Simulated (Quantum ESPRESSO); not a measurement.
# Thickness dependence of 1T-TiSe2, part 3 of 7

Aim: screening, gap and ionisation potential of 1T-TiSe2 against the number of layers.

Quantum ESPRESSO 7.5; plane-wave DFT, PBE, GBRV ultrasoft pseudopotentials.

So far. Step 3 (Self-consistent run, 1 layer: no field): The run needed 13 iterations to bring the estimated error under 1e-09 Ry; the largest force on any atom, held or free, is 0.10 eV/Å. Step 5 (Self-consistent run, 1 layer: field 0.1 V/Å): By band count these two levels touch or overlap: there is no gap, and they are no band edges.

## 6. Self-consistent run, 1 layer: field −0.1 V/Å

The field is reversed. With a mirror plane this checks symmetry and convergence alone; for a polar sheet it tests linearity.

Input file n1.f2.in:

```
&control
  prefix = 'n1.f2'
  outdir = './out'
  pseudo_dir = './pseudo'
  calculation = 'scf'
  tprnfor = .true.
  tefield = .true.
  dipfield = .true.
/
&system
  ibrav = 0
  nat = 3
  ntyp = 2
  ecutwfc = 40
  ecutrho = 200
  occupations = 'smearing'
  smearing = 'fd'
  degauss = 0.004
  edir = 3
  emaxpos = 0.97
  eopreg = 0.04
  eamp = -0.00194469
  nbnd = 16
/
&electrons
  conv_thr = 1e-09
  mixing_beta = 0.4
  electron_maxstep = 120
  mixing_mode = 'plain'
  startingpot = 'file'
/
ATOMIC_SPECIES
  Se  78.9710  se_pbe_v1.uspp.F.UPF
  Ti  47.8670  ti_pbe_v1.4.uspp.F.UPF
CELL_PARAMETERS angstrom
  3.48344940900000 0.00000000000000 0.00000000000000
  -1.74172470500000 3.01675568100000 0.00000000000000
  0.00000000000000 0.00000000000000 20.40493759100000
ATOMIC_POSITIONS crystal
  Se  0.666666666700 0.333333333300 0.423305890600
  Ti  0.000000000000 0.000000000000 0.500000000000
  Se  0.333333333300 0.666666666700 0.576694109400
K_POINTS automatic
  12 12 1 0 0 0
```

On the command line:

```
cp -r out/n1.f0.save out/n1.f2.save
OMP_NUM_THREADS=1 mpirun -n 4 pw.x -nk 4 -in n1.f2.in > n1.f2.out
```

The program printed:

```text
[banner, memory and clock lines left out]
Program PWSCF v.7.5 starts
[citation notice left out]

[...]
bravais-lattice index     =            0
     lattice parameter (alat)  =       6.5828  a.u.
     unit-cell volume          =    1447.0433 (a.u.)^3
     number of atoms/cell      =            3
     number of atomic types    =            2
     number of electrons       =        24.00
     number of Kohn-Sham states=           16
     kinetic-energy cutoff     =      40.0000  Ry
     charge density cutoff     =     200.0000  Ry
     scf convergence threshold =      1.0E-09
     mixing beta               =       0.4000
     number of iterations used =            8  plain     mixing
     Exchange-correlation=  SLA  PW   PBX  PBC
                           (   1   4   3   4   0   0   0)

[...]
PseudoPot. # 1 for Se read from file:
     ./pseudo/se_pbe_v1.uspp.F.UPF
     Pseudo is Ultrasoft + core correction, Zval =  6.0
     Generated by new atomic code, or converted to UPF format
     Using radial grid of  877 points,  6 beta functions with:
                l(1) =   0
                l(2) =   0
                l(3) =   1
                l(4) =   1
                l(5) =   2
                l(6) =   2
     Q(r) pseudized with  8 coefficients,  rinner =    1.300   1.300   1.300
                                                       1.300   1.300

     PseudoPot. # 2 for Ti read from file:
     ./pseudo/ti_pbe_v1.4.uspp.F.UPF
     Pseudo is Ultrasoft + core correction, Zval = 12.0
     Generated by new atomic code, or converted to UPF format
     Using radial grid of  851 points,  6 beta functions with:
                l(1) =   0
                l(2) =   0
                l(3) =   1
                l(4) =   1
                l(5) =   2
                l(6) =   2
     Q(r) pseudized with  6 coefficients,  rinner =    1.000   1.000   1.000
                                                       1.000   1.000

     atomic species   valence    mass     pseudopotential
     Se                6.00    78.97100     Se( 1.00)
     Ti               12.00    47.86700     Ti( 1.00)

     No symmetry found

[...]
number of k points=    74  Fermi-Dirac smearing, width (Ry)=  0.0040
[...]
Dense  grid:    69143 G-vectors     FFT dimensions: (  30,  30, 180)

     Smooth grid:    49397 G-vectors     FFT dimensions: (  27,  27, 160)

     The initial density is read from file :
     ./out/n1.f2.save/charge-density

     negative rho (up, down):  4.314E-03 0.000E+00

     Adding external electric field

     Computed dipole along edir(3) :
        Dipole               -0.0000 Ry au,         -0.0001 Debye
        Dipole field         -0.0000 Ry au,

        E field amplitude [Ha a.u.]: -1.9447E-03
        Potential amp.       -0.1440 Ry
        Total length         37.0174 bohr

     Starting wfcs are   18 randomized atomic wfcs

     per-process dynamical memory:    70.4 Mb

     Self-consistent Calculation

     iteration #  1     ecut=    40.00 Ry     beta= 0.40
     Davidson diagonalization with overlap
     ethr =  1.00E-05,  avg # of iterations =  9.4

     negative rho (up, down):  4.311E-03 0.000E+00

     Adding external electric field

     Computed dipole along edir(3) :
        Dipole               -0.2313 Ry au,         -0.5879 Debye
        Dipole field         -0.0020 Ry au,

        E field amplitude [Ha a.u.]: -1.9447E-03
        Potential amp.        0.0047 Ry
        Total length         37.0174 bohr

     total energy              =    -206.69539998 Ry
     estimated scf accuracy    <       0.01208343 Ry

     iteration #  2     ecut=    40.00 Ry     beta= 0.40
[...]
negative rho (up, down):  4.306E-03 0.000E+00

[...]
Dipole               -0.0570 Ry au,         -0.1450 Debye
[...]
E field amplitude [Ha a.u.]: -1.9447E-03
[...]
total energy              =    -206.68986106 Ry
     estimated scf accuracy    <       0.16191254 Ry

     iteration #  3     ecut=    40.00 Ry     beta= 0.40
[...]
negative rho (up, down):  4.307E-03 0.000E+00

[...]
Dipole               -0.0557 Ry au,         -0.1417 Debye
[...]
E field amplitude [Ha a.u.]: -1.9447E-03
[...]
total energy              =    -206.70187975 Ry
     estimated scf accuracy    <       0.00040132 Ry

     iteration #  4     ecut=    40.00 Ry     beta= 0.40
[...]
negative rho (up, down):  4.310E-03 0.000E+00

[...]
Dipole               -0.0579 Ry au,         -0.1471 Debye
[...]
E field amplitude [Ha a.u.]: -1.9447E-03
[...]
total energy              =    -206.70198917 Ry
     estimated scf accuracy    <       0.00000523 Ry

     iteration #  5     ecut=    40.00 Ry     beta= 0.40
[...]
negative rho (up, down):  4.312E-03 0.000E+00

[...]
Dipole               -0.0584 Ry au,         -0.1484 Debye
[...]
E field amplitude [Ha a.u.]: -1.9447E-03
[...]
total energy              =    -206.70200089 Ry
     estimated scf accuracy    <       0.00000070 Ry

     iteration #  6     ecut=    40.00 Ry     beta= 0.40
[...]
negative rho (up, down):  4.312E-03 0.000E+00

[...]
Dipole               -0.0588 Ry au,         -0.1496 Debye
[...]
E field amplitude [Ha a.u.]: -1.9447E-03
[...]
total energy              =    -206.70200102 Ry
     estimated scf accuracy    <       0.00000021 Ry

     iteration #  7     ecut=    40.00 Ry     beta= 0.40
[...]
negative rho (up, down):  4.313E-03 0.000E+00

[...]
Dipole               -0.0589 Ry au,         -0.1498 Debye
[...]
E field amplitude [Ha a.u.]: -1.9447E-03
[...]
total energy              =    -206.70200106 Ry
     estimated scf accuracy    <       0.00000004 Ry

     iteration #  8     ecut=    40.00 Ry     beta= 0.40
[...]
negative rho (up, down):  4.313E-03 0.000E+00

[...]
Dipole               -0.0589 Ry au,         -0.1496 Debye
[...]
E field amplitude [Ha a.u.]: -1.9447E-03
[...]
total energy              =    -206.70200108 Ry
     estimated scf accuracy    <       0.00000002 Ry

     iteration #  9     ecut=    40.00 Ry     beta= 0.40
[...]
negative rho (up, down):  4.314E-03 0.000E+00

[...]
Dipole               -0.0589 Ry au,         -0.1496 Debye
[...]
E field amplitude [Ha a.u.]: -1.9447E-03
[...]
End of self-consistent calculation

          k = 0.0000 0.0000 0.0000 (  6293 PWs)   bands (ev):

   -58.8517 -35.0826 -35.0628 -35.0628 -15.0587 -14.1470  -5.9228  -3.3990
    -3.3990  -2.8540  -0.7880  -0.7880  -0.7014  -0.7014  -0.5272   2.2839

          k = 0.0000 0.0962 0.0000 (  6241 PWs)   bands (ev):

   -58.8511 -35.0811 -35.0696 -35.0643 -14.9815 -14.1087  -5.8273  -3.7803
    -3.3796  -2.5645  -1.6289  -1.2894  -0.6839  -0.2435  -0.1759   1.8833

[...]
the Fermi energy is    -1.3312 ev

!    total energy              =    -206.70200108 Ry
     estimated scf accuracy    <          1.2E-10 Ry
     smearing contrib. (-TS)   =      -0.00069352 Ry
     internal energy E=F+TS    =    -206.70130755 Ry

     The total energy is F=E-TS. E is the sum of the following terms:
     one-electron contribution =    -828.55376120 Ry
     hartree contribution      =     414.49087860 Ry
     xc contribution           =     -77.47280413 Ry
     ewald contribution        =     284.83457799 Ry
     electric field correction =      -0.00019882 Ry

     convergence has been achieved in   9 iterations

     negative rho (up, down):  4.314E-03 0.000E+00

     Forces acting on atoms (cartesian axes, Ry/au):

     atom    1 type  1   force =     0.00000004   -0.00000001   -0.00369576
     atom    2 type  2   force =    -0.00000020    0.00000008   -0.00077899
     atom    3 type  1   force =     0.00000017   -0.00000007    0.00447475

     Total force =     0.005856     Total SCF correction =     0.000029

[...]
```

It took 43 s on 4 MPI ranks of Arm Neoverse V1, shared host; peak memory 0.6 GiB; 2.9 min of CPU time.

Numbers from this step:

| Quantity | Value |
| --- | --- |
| Fermi energy | -1.331 eV |
| dipole along the normal | -0.03115 e·Å |
| valence top, on the run's zero | -0.7880 eV |
| conduction bottom, on the run's zero | -1.384 eV |

By band count these two levels touch or overlap: there is no gap, and they are no band edges.

## 7. Electrostatic potential, 1 layer

Input file n1.f1.pot.in:

```
&inputpp
  prefix = 'n1.f1'
  outdir = './out'
  filplot = 'n1.f1.pot.dat'
  plot_num = 11
/
```

On the command line:

```
OMP_NUM_THREADS=1 mpirun -n 4 pp.x -in n1.f1.pot.in > n1.f1.pot.out
```

Run time: 1 s. Hardware: 4 MPI ranks; peak memory 0.1 GiB.

Read from the output:

- slope of the potential above: 0.1000 eV/Å
- upper vacuum line continued to the top atoms, over the Fermi level: 5.187 eV
- slope of the potential below: 0.09997 eV/Å
- lower vacuum line continued to the bottom atoms, over the Fermi level: 5.410 eV

The slope in the vacuum is 0.100 eV/Å for an applied 0.10 V/Å, as it should be.

(Part 3 of 7 ends here.)

[Logs are printed without paths, hosts, clocks, repeated set-up lines and the standing remarks that a program may print on its own settings, such as how far it seeks lower states.]

[Hosts, paths, dates, database ids (printed as entryN), source tags and the programs' standing remarks are cut or masked in the printed files.]

[Maps of the electrostatic potential energy from the unnamed code leave out the sawtooth potential of an applied field or a dipole correction, so their vacuum need not be flat; planar profiles and work functions include it.]
